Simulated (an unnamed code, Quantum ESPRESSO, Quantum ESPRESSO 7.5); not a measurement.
**Band edges of 1T-SnSSe, 1 layer under strain**

Wanted: deformation of the bands of 1T-SnSSe, 1 layer, driven from Python.

Program: Quantum ESPRESSO 7.5. Level of theory: plane-wave DFT, PBE, GBRV ultrasoft pseudopotentials (geometry by the unnamed code with PAW datasets; geometry under PBE). Results are calculated unless marked as measured.

## 1. Starting point

The cell holds 3 atoms: 1 Se, 1 Sn and 1 S. Cell: a = 3.785 Å, b = 3.785 Å, c = 17.048 Å, α = 90.0°, β = 90.0°, γ = 120.0°. It derives from SnSSe. Vacuum lies along c.

This sheet is a model structure: its symmetry is held, and its stability is not tested here.

## 2. Geometry from the unnamed code

The geometry comes first, from a plane-wave PAW code, so that the later runs on this slab share one structure.

Input file input.yaml:

```yaml
crystal:
  lattice:
    - [3.785, 0.0, 0.0]
    - [-1.8925, 3.2779061533, 0.0]
    - [0.0, 0.0, 17.04787102]
  atoms:
    - { symbol: Se, position: [0.6666666667, 0.3333333333, 0.4399376316] }
    - { symbol: Sn, position: [0.0, 0.0, 0.5075967444] }
    - { symbol: S, position: [0.3333333333, 0.6666666667, 0.5600623684] }
kpoints:
  mp_grid: { grid: [12, 12, 1] }
hamiltonian:
  xc: pbe
scf:
  occupations: { method: fermi_dirac, width: 0.05 }
  convergence: { dr2_threshold: 1.0e-08 }
efield:
  axis: 3
  dipole_correction: true
  ramp_position: 0.97
  ramp_width: 0.04
relax:
  f_tol: 0.01
  cell: { fix: [c, alpha, beta] }
output:
  write_potential: true
  write_density: true
  volumetric_format: npy
```

Command:

```console
dft run input.yaml --threads 2 --pin off --max-ram 4096MiB --backend cpu --events-out ev --progress --plain --runs-dir out
```

Numbers of over 12 decimals in the logs are rounded to 6 here.

The program printed:

```text
Warning: relax.cell: scf.convergence.dr2_threshold = 1e-8 eV is looser than the 3e-10 eV advised for a relaxation that steers and ends on the stress (1e-10 eV for each atom of the cell: 3). What an SCF threshold leaves in a stress goes as its square root, and in the free energy as the threshold itself, and one threshold admits the most on a small cell: [figures from the program's tests cut] Set scf.convergence.dr2_threshold to 3e-10 eV or tighter. The threshold is an SCF's pass mark: one that does not reach it within its budget of iterations ends unconverged, or closes short of it on a stop that the run arms, and scf.convergence.dr2_threshold's page says what that costs each kind of run
Engine: dft, aarch64-unknown-linux-gnu
Pseudopotentials: kind: paw
Pseudopotential: Se, paw, valence charge 16, recommended cutoff 420 eV (normal), Se.paw
Pseudopotential: Sn, paw, valence charge 14, recommended cutoff 420 eV (normal), Sn.paw
Pseudopotential: S, paw, valence charge 6, recommended cutoff 420 eV (normal), S.paw
Functional definition: PBE
  parameter kappa = 0.804
  parameter beta = 0.066725
  exchange = pbe_x(kappa = kappa, mu = beta*pi^2/3)
  correlation = pbe_c(beta = beta)
Crystal: 3 atoms, lattice volume = 211.511 Å³
Basis set: ecut = 420 eV, 4161 PW (Γ), exchange–correlation on 54×54×240 points (8 copies of the dense FFT grid, shifted against one another)
Bands: 22, of which v1, the nominal top of the filled ones, is band 18 counted from 1 (17 counted from 0)
Symmetry: 6 space group operations
Space group: P3m1 (ITA 156), of the structure as read, at distance tolerance 6.0e-5 Å
k-points: 19 of 144 (time reversal used)
Non-local potential: Se, projectors of the file, l = 0: 2, l = 1: 2, l = 2: 3, l = 3: 1
Non-local potential: Sn, projectors of the file, l = 0: 2, l = 1: 2, l = 2: 2, l = 3: 2
Non-local potential: S, projectors of the file, l = 0: 2, l = 1: 2, l = 2: 2
PAW form: soft (Blöchl's): semilocal exchange-correlation on the pseudo side does not see the compensation charge
PAW one-centre angular grid: Se, 590 points (default); XC on 64 Gauss nodes
PAW one-centre angular grid: Sn, 590 points (default); XC on 64 Gauss nodes
PAW one-centre angular grid: S, 110 points (default); XC on 64 Gauss nodes
Initial density: superposition of atomic densities (neutral atoms: chi_scale 0, normalization atom), corrected by the library's trained network
Initial wavefunctions: pseudopotential atomic-orbital guess
Functional: x = pbe(κ = 0.804, μ = 0.219515), c = pbe(β = 0.066725)
SCF iter   1: F=—  HF=-12393.689138 eV  |F-HF|=—  |Δ(HF+E_count)|=         —  Δρ=2.45e-3  dr2=2.44e-2  ethr=1.77e-3  p=0.027 e·Å  D=2.29e-2 V/Å  ΔV_dip=-0.39 eV  dr2_dipole=8.27e-4  V_vac-E_F(+/−)=5.14/5.54 eV  ⟨swp⟩=9.9  Hψ=2711  notcnv=0
efield: sawtooth ramp at fractional position 0.9700 (set: `efield.ramp_position`, or a place that a band, a saddle search or an elastic batch's reference lends), width 0.0400; the density the first Hamiltonian is built on has a dipole p = 0.027 e·Å; the dipole correction subtracts the counter field D = 2.29e-2 V/Å, which shifts the + side's vacuum level by -0.39 eV against the − side's; the planar-averaged density in the ramp window peaks in size at 2.5e-5 e/Å³
preconditioner: auto → Resta (q_TF=auto, 2.031 Å⁻¹)  ε∞=1.6  [insulator: Δε(μ)=1.255 eV  Ē_g=16.724 eV  σ=0.050 eV  W_gap=1.00  n_scr=28 (ndim 8)  ℏωp=13.0 eV  f_vac=0.675  D(μ)=0.00/eV (n_scr^D=0)  ε∞_Penn≈1.6  vacuum switching on, ρ_ref=2.0e-2 e/Å³]
SCF iter   2: F=—  HF=-12393.679964 eV  |F-HF|=—  |Δ(HF+E_count)|=   9.17e-3  Δρ=8.55e-4  dr2=3.75e-3  ethr=6.79e-5  p=0.011 e·Å  D=9.21e-3 V/Å  ΔV_dip=-0.16 eV  dr2_dipole=4.73e-4  V_vac-E_F(+/−)=5.14/5.30 eV  ⟨swp⟩=2.3  Hψ=786  notcnv=0
SCF iter   3: F=—  HF=-12393.680028 eV  |F-HF|=—  |Δ(HF+E_count)|=   6.39e-5  Δρ=5.01e-4  dr2=2.68e-3  ethr=1.04e-5  p=0.020 e·Å  D=1.70e-2 V/Å  ΔV_dip=-0.29 eV  dr2_dipole=8.03e-4  V_vac-E_F(+/−)=5.07/5.36 eV  ⟨swp⟩=2.7  Hψ=724  notcnv=0
SCF iter   4: F=—  HF=-12393.679662 eV  |F-HF|=—  |Δ(HF+E_count)|=   3.66e-4  Δρ=2.44e-4  dr2=1.34e-4  ethr=7.44e-6  p=0.012 e·Å  D=1.05e-2 V/Å  ΔV_dip=-0.18 eV  dr2_dipole=1.60e-6  V_vac-E_F(+/−)=5.13/5.30 eV  ⟨swp⟩=2.1  Hψ=518  notcnv=0
SCF iter   5: F=—  HF=-12393.679833 eV  |F-HF|=—  |Δ(HF+E_count)|=   1.72e-4  Δρ=4.18e-5  dr2=3.50e-6  ethr=3.71e-7  p=0.011 e·Å  D=9.52e-3 V/Å  ΔV_dip=-0.16 eV  dr2_dipole=3.04e-7  V_vac-E_F(+/−)=5.14/5.30 eV  ⟨swp⟩=2.6  Hψ=630  notcnv=0
SCF iter   6: F=—  HF=-12393.679836 eV  |F-HF|=—  |Δ(HF+E_count)|=   3.07e-6  Δρ=1.13e-5  dr2=2.22e-7  ethr=9.71e-9  p=0.011 e·Å  D=9.18e-3 V/Å  ΔV_dip=-0.16 eV  dr2_dipole=1.77e-9  V_vac-E_F(+/−)=5.14/5.30 eV  ⟨swp⟩=3.2  Hψ=894  notcnv=0
SCF iter   7: F=—  HF=-12393.679837 eV  |F-HF|=—  |Δ(HF+E_count)|=   1.34e-7  Δρ=2.53e-6  dr2=1.35e-8  ethr=6.17e-10  p=0.011 e·Å  D=9.16e-3 V/Å  ΔV_dip=-0.16 eV  dr2_dipole=1.60e-12  V_vac-E_F(+/−)=5.14/5.29 eV  ⟨swp⟩=2.3  Hψ=667  notcnv=0
SCF iter   8: F=-12393.679837 eV  HF=-12393.679837 eV  |F-HF|=2.16e-9  |Δ(HF+E_count)|=   2.09e-8  Δρ=6.70e-7  dr2=8.75e-10  ethr=2.78e-11  p=0.011 e·Å  D=9.16e-3 V/Å  ΔV_dip=-0.16 eV  dr2_dipole=1.13e-11  V_vac-E_F(+/−)=5.14/5.29 eV  ⟨swp⟩=10.2  Hψ=2920  notcnv=0
SCF 1 converged in 8 iterations: F = -12393.679837 eV  dr2 = 8.75e-10
  greatest PAW one-centre occupation: 1.000 electrons in one spin orbital (limit 2), on the Se atom at site 0 (counted from 0), in its partial waves of l = 2
relax step   1: F+E_penalty+E_count = -12393.67983656 eV  Δ(F+E_penalty+E_count) = +0.000e0 eV  max|allowed force component| = 5.232e0 eV/Å  Δτ_max = 0.0000 Å  P = +10.263 GPa  Ω = 211.511 Å³  fix = [c, alpha, beta]  reactions: c +8.074 GPa  (8 SCF iters, accepted)
Crystal: 3 atoms, lattice volume = 217.584 Å³
Basis set: ecut = 420 eV, 4257 PW (Γ), exchange–correlation on 54×54×240 points (8 copies of the dense FFT grid, shifted against one another)
Initial density: handed on by an earlier stage of this run
Initial wavefunctions: those handed on with the density
iter 1 solved again at ethr=3.25e-4 eV; its pass at ethr=3.10e-3 eV (dr2=1.17e-1 eV) is discarded
SCF iter   1: F=—  HF=-12395.504766 eV  |F-HF|=—  |Δ(HF+E_count)|=         —  Δρ=6.17e-3  dr2=1.14e-1  ethr=3.25e-4  p=0.011 e·Å  D=9.15e-3 V/Å  ΔV_dip=-0.16 eV  dr2_dipole=5.27e-4  V_vac-E_F(+/−)=5.22/5.38 eV  ⟨swp⟩=2.0  Hψ=2966  notcnv=0
[...]
SCF iter   9: F=-12396.225734 eV  HF=-12396.225734 eV  |F-HF|=3.29e-10  |Δ(HF+E_count)|=   2.78e-8  Δρ=5.50e-7  dr2=6.56e-10  ethr=2.78e-11  p=-0.013 e·Å  D=-1.12e-2 V/Å  ΔV_dip=0.19 eV  dr2_dipole=4.94e-11  V_vac-E_F(+/−)=5.93/5.74 eV  ⟨swp⟩=9.1  Hψ=2603  notcnv=0
SCF 3 converged in 9 iterations: F = -12396.225734 eV  dr2 = 6.56e-10
relax step   3: F+E_penalty+E_count = -12396.22573416 eV  Δ(F+E_penalty+E_count) = -7.482e-1 eV  max|allowed force component| = 1.334e0 eV/Å  Δτ_max = 0.1946 Å  P = +1.435 GPa  Ω = 216.923 Å³  energy of the carried Pulay correction = -7.871e-4 eV  fix = [c, alpha, beta]  reactions: c +2.493 GPa  (9 SCF iters, accepted)
[...]
relax step   4: F+E_penalty+E_count = -12396.35490841 eV  Δ(F+E_penalty+E_count) = -1.292e-1 eV  max|allowed force component| = 7.524e-1 eV/Å  Δτ_max = 0.2000 Å  P = -0.730 GPa  Ω = 212.460 Å³  energy of the carried Pulay correction = -1.395e-4 eV  fix = [c, alpha, beta]  reactions: c -1.186 GPa  (9 SCF iters, accepted)
[...]
relax step   5: F+E_penalty+E_count = -12396.38930206 eV  Δ(F+E_penalty+E_count) = -3.439e-2 eV  max|allowed force component| = 1.488e-1 eV/Å  Δτ_max = 0.0621 Å  P = -0.146 GPa  Ω = 213.271 Å³  energy of the carried Pulay correction = -2.583e-4 eV  fix = [c, alpha, beta]  reactions: c -0.048 GPa  (8 SCF iters, accepted)
[...]
relax step   6: F+E_penalty+E_count = -12396.39091754 eV  Δ(F+E_penalty+E_count) = -1.615e-3 eV  max|allowed force component| = 1.603e-2 eV/Å  Δτ_max = 0.0054 Å  P = -0.034 GPa  Ω = 212.289 Å³  energy of the carried Pulay correction = -1.144e-4 eV  fix = [c, alpha, beta]  reactions: c +0.027 GPa  (7 SCF iters, accepted)
[...]
relax step   7: F+E_penalty+E_count = -12396.39116964 eV  Δ(F+E_penalty+E_count) = -2.521e-4 eV  max|allowed force component| = 4.956e-3 eV/Å  Δτ_max = 0.0028 Å  P = +0.006 GPa  Ω = 211.635 Å³  energy of the carried Pulay correction = -1.828e-5 eV  fix = [c, alpha, beta]  reactions: c +0.014 GPa  (6 SCF iters, accepted)
Initial wavefunctions: pseudopotential atomic-orbital guess (no wavefunctions were taken with the density)
iter 1 solved again at ethr=4.93e-7 eV; its pass at ethr=3.10e-3 eV (dr2=1.78e-4 eV) is discarded
SCF iter   1: F=—  HF=-12396.391152 eV  |F-HF|=—  |Δ(HF+E_count)|=         —  Δρ=1.34e-6  dr2=3.26e-9  ethr=4.93e-7  p=-0.023 e·Å  D=-1.97e-2 V/Å  ΔV_dip=0.34 eV  dr2_dipole=8.45e-12  V_vac-E_F(+/−)=5.91/5.57 eV  ⟨swp⟩=4.5  Hψ=3557  notcnv=0
efield: sawtooth ramp at fractional position 0.9700 (set: `efield.ramp_position`, or a place that a band, a saddle search or an elastic batch's reference lends), width 0.0400; the density the first Hamiltonian is built on has a dipole p = -0.023 e·Å; the dipole correction subtracts the counter field D = -1.97e-2 V/Å, which shifts the + side's vacuum level by +0.34 eV against the − side's; the planar-averaged density in the ramp window peaks in size at 7.9e-6 e/Å³
eigensolver tolerance schedule: the retry pair's looser diagonalisation over-reported the residual by 54513.80 of it (diagonalisation noise at an unbounded share of the residual, at the tolerance the schedule requests for it); recorded, not acted on — ethr = c·dr2/N_el stays at c = 1.0e-1
preconditioner: auto → Resta (q_TF=auto, 2.031 Å⁻¹)  ε∞=1.7  [insulator: Δε(μ)=0.967 eV  Ē_g=15.606 eV  σ=0.050 eV  W_gap=1.00  n_scr=28 (ndim 8)  ℏωp=13.0 eV  f_vac=0.626  D(μ)=0.00/eV (n_scr^D=0)  ε∞_Penn≈1.7  vacuum switching on, ρ_ref=1.8e-2 e/Å³]
SCF iter   2: F=—  HF=-12396.391178 eV  |F-HF|=—  |Δ(HF+E_count)|=   2.59e-5  Δρ=7.14e-7  dr2=9.53e-10  ethr=9.05e-12  p=-0.023 e·Å  D=-1.97e-2 V/Å  ΔV_dip=0.34 eV  dr2_dipole=2.21e-11  V_vac-E_F(+/−)=5.91/5.57 eV  ⟨swp⟩=13.7  Hψ=3614  notcnv=0
SCF iter   3: F=-12396.391178 eV  HF=-12396.391178 eV  |F-HF|=4.91e-11  |Δ(HF+E_count)|=  1.69e-10  Δρ=4.15e-7  dr2=2.65e-10  ethr=2.65e-12  p=-0.023 e·Å  D=-1.97e-2 V/Å  ΔV_dip=0.34 eV  dr2_dipole=9.00e-12  V_vac-E_F(+/−)=5.91/5.57 eV  ⟨swp⟩=5.5  Hψ=2346  notcnv=0
SCF 8 converged in 3 iterations: F = -12396.391178 eV  dr2 = 2.65e-10
relax step   8: F+E_penalty+E_count = -12396.39117835 eV  Δ(F+E_penalty+E_count) = -8.716e-6 eV  max|allowed force component| = 4.954e-3 eV/Å  Δτ_max = 0.0000 Å  P = -0.005 GPa  Ω = 211.635 Å³  fix = [c, alpha, beta]  reactions: c +0.003 GPa  stress off target by 8.81e-3 GPa on what of the cell is left free  SCF on the basis re-selected at this cell (its energy is not comparable with the rows above)  (3 SCF iters)
basis re-selected at this cell: Δ(F+E_penalty+E_count) = -8.716e-6 eV, ΔP = -0.011 GPa vs the last step (what re-selecting the basis moved, of the pressure what is left beyond the Pulay correction that the steps carried, after the strain that the cell walked since its last selection, with what the two solves' SCF thresholds leave and, on support functions, any second-order correction that the steps lacked; it is no m [...]
SCF converged after 3 iterations
Free energy (F): -12396.391178 eV
Harris-Foulkes:  -12396.391178 eV  (|F-HF|=4.91e-11)
Internal energy: -12396.391173 eV  (E = F + TS)
E sigma→0 (E₀):  -12396.391176 eV
Entropy (-TS):   -0.000006 eV (-0.002 meV/atom)
Fermi energy:    -1.064143 eV
Dipole field:    D = -0.019704 V/Å  (p = -0.023045 e·Å, saw-weighted, corrected)
Work function:   Φ+ = 5.9073 eV   Φ− = 5.5714 eV
Levels:          The Fermi level and band energies are counted from a zero that moves with the ramp; work functions are not
--- Per-component energies (eV) ---
  E_band       = -811.688359
  E_kinetic    = 410.951207
  E_local      = -18521.183973  (includes V_loc(G=0)·N_el)
  E_nonlocal   = -597.910049
  E_hartree    = 9162.564801
  E_xc         = -581.403009
  E_vxc        = -278.829072  (∫ρ·V_xc dr)
  E_paw        = -6653.323383  (= ΣΔE_a)
  E_vpaw       = -149.696783  (= ΣTr[D̂ρ^β])
  E_aug_tail   = -0.000608  (compensation charges beyond the density's cutoff)
  E_efield     = 0.000227  (sawtooth field / dipole correction)
  E_vefield    = -0.147538  (∫n·V_field dr)
  E_ewald      = 4383.913613
  E_smearing   = -0.000006  (= −TS)
  E_closure    = 0.000000  (closes the sum)
  Σ components = -12396.391178   (vs F -12396.391178, Δ=0.00e0)
--- Forces (eV/Å), atoms counted from 1 ---
  atom   1  Se     0.00000000    -0.00000000     0.00092345
  atom   2  Sn     0.00000000    -0.00000000    -0.00495465
  atom   3  S      0.00000000     0.00000000     0.00402955
  max |Σ_I F_I| component: 1.65e-6 eV/Å
--- Stress (GPa, compression-positive) ---
       -0.008814       0.000000       0.000000
        0.000000      -0.008814       0.000000
        0.000000       0.000000       0.003396
  P = ⅓ Tr σ = -0.0047 GPa (-0.047 kbar)
--- Band table (eV; the first three rows and the last of 19) ---
  k-point 0: bands = [... 14 lower, -2.4715, -2.4715, -1.5733, -1.5733, 0.0827, 1.7018, 3.2235, 3.2235]
  k-point 1: bands = [... 14 lower, -2.6217, -2.6039, -2.0026, -1.5797, 0.4168, 2.1203, 3.0772, 3.3849]
  k-point 2: bands = [... 14 lower, -2.9660, -2.7943, -2.4996, -1.6336, 0.6986, 2.4633, 3.4945, 3.7688]
  k-point 18: bands = [... 14 lower, -5.1028, -4.8162, -2.4921, -2.3527, 0.4472, 3.9069, 4.0199, 5.1456]
--- Relaxed structure (7 steps of the walk, 7 accepted, 1 SCFs on fresh bases) ---
  F+E_penalty+E_count = -12396.39117835 eV   max|allowed force component| = 4.954e-3 eV/Å   (the final SCF, on the basis selected at the relaxed cell)
  cell:  # Å, volume = 211.6350 Å³
    - [3.786111, 0, 0]
    - [-1.893055, 3.278868, 0]
    - [0, 0, 17.04787102]
  atoms:
    - { symbol: Se, position: [0.666667, 0.333333, 0.410884] }
    - { symbol: Sn, position: [-1.1381793888416692e-18, 0, 0.505626] }
    - { symbol: S, position: [0.333333, 0.666667, 0.591088] }
```

It took 53 s on 2 threads of Arm Neoverse N1, shared host; peak memory 0.49 GiB; 1.7 min of CPU time.

Step by step:

| step | energy less that of the first step (eV) | largest force component (eV/Å) | pressure (GPa) | volume (Å³) |
| --- | --- | --- | --- | --- |
| 1 | 0.0000 | 5.2325 | 10.26 | 211.51 |
| 2 | -1.7977 | 3.2171 | 4.44 | 217.58 |
| 3 | -2.5459 | 1.3342 | 1.43 | 216.92 |
| 4 | -2.6751 | 0.7524 | -0.73 | 212.46 |
| 5 | -2.7095 | 0.1488 | -0.15 | 213.27 |
| 6 | -2.7111 | 0.0160 | -0.03 | 212.29 |
| 7 | -2.7113 | 0.0050 | 0.01 | 211.63 |
| 8* | -2.7113 | 0.0050 | 0.00 | 211.63 |

Relaxation steps marked * repeat the geometry before them on a plane-wave basis chosen anew for their cell, so energy and pressure can jump there.

| cell as run | before | after | change |
| --- | --- | --- | --- |
| a (Å) | 3.785 | 3.786 | +0.0 % |
| b (Å) | 3.785 | 3.786 | +0.0 % |

The atoms that moved most (Å, along periodic axes as changes of fractional coordinates times the final cell, across vacuum about the mean position):

| atom | dx | dy | dz | length |
| --- | --- | --- | --- | --- |
| S3 | 0.000 | 0.000 | 0.529 | 0.529 |
| Se1 | 0.000 | 0.000 | -0.495 | 0.495 |
| Sn2 | 0.000 | 0.000 | -0.034 | 0.034 |

Final coordinates:

```xyz
3
Lattice="3.7861 0.0000 0.0000 -1.8931 3.2789 0.0000 0.0000 0.0000 17.0479" Properties=species:S:1:pos:R:3
Se    1.8931    1.0930    7.0047
Sn    0.0000    0.0000    8.6198
S     0.0000    2.1859   10.0768
```

Read from the output:

* free energy: -12396.3912 eV
* Fermi energy: -1.064 eV
* gap by band count: 0.9675 eV
* symmetry operations: 6
* dipole along the normal: -0.02304 e·Å
* vacuum level at the upper face over a Fermi level inside the gap: 5.907 eV
* vacuum level at the lower face over a Fermi level inside the gap: 5.571 eV

(Part 1 of 2 ends here.)

[Logs are printed without paths, hosts, clocks, repeated set-up lines and the standing remarks that a program may print on its own settings, such as how far it seeks lower states.]

[Hosts, paths, dates, database ids (printed as entryN), source tags and the programs' standing remarks are cut or masked in the printed files.]

[Maps of the electrostatic potential energy from the unnamed code leave out the sawtooth potential of an applied field or a dipole correction, so their vacuum need not be flat; planar profiles and work functions include it.]
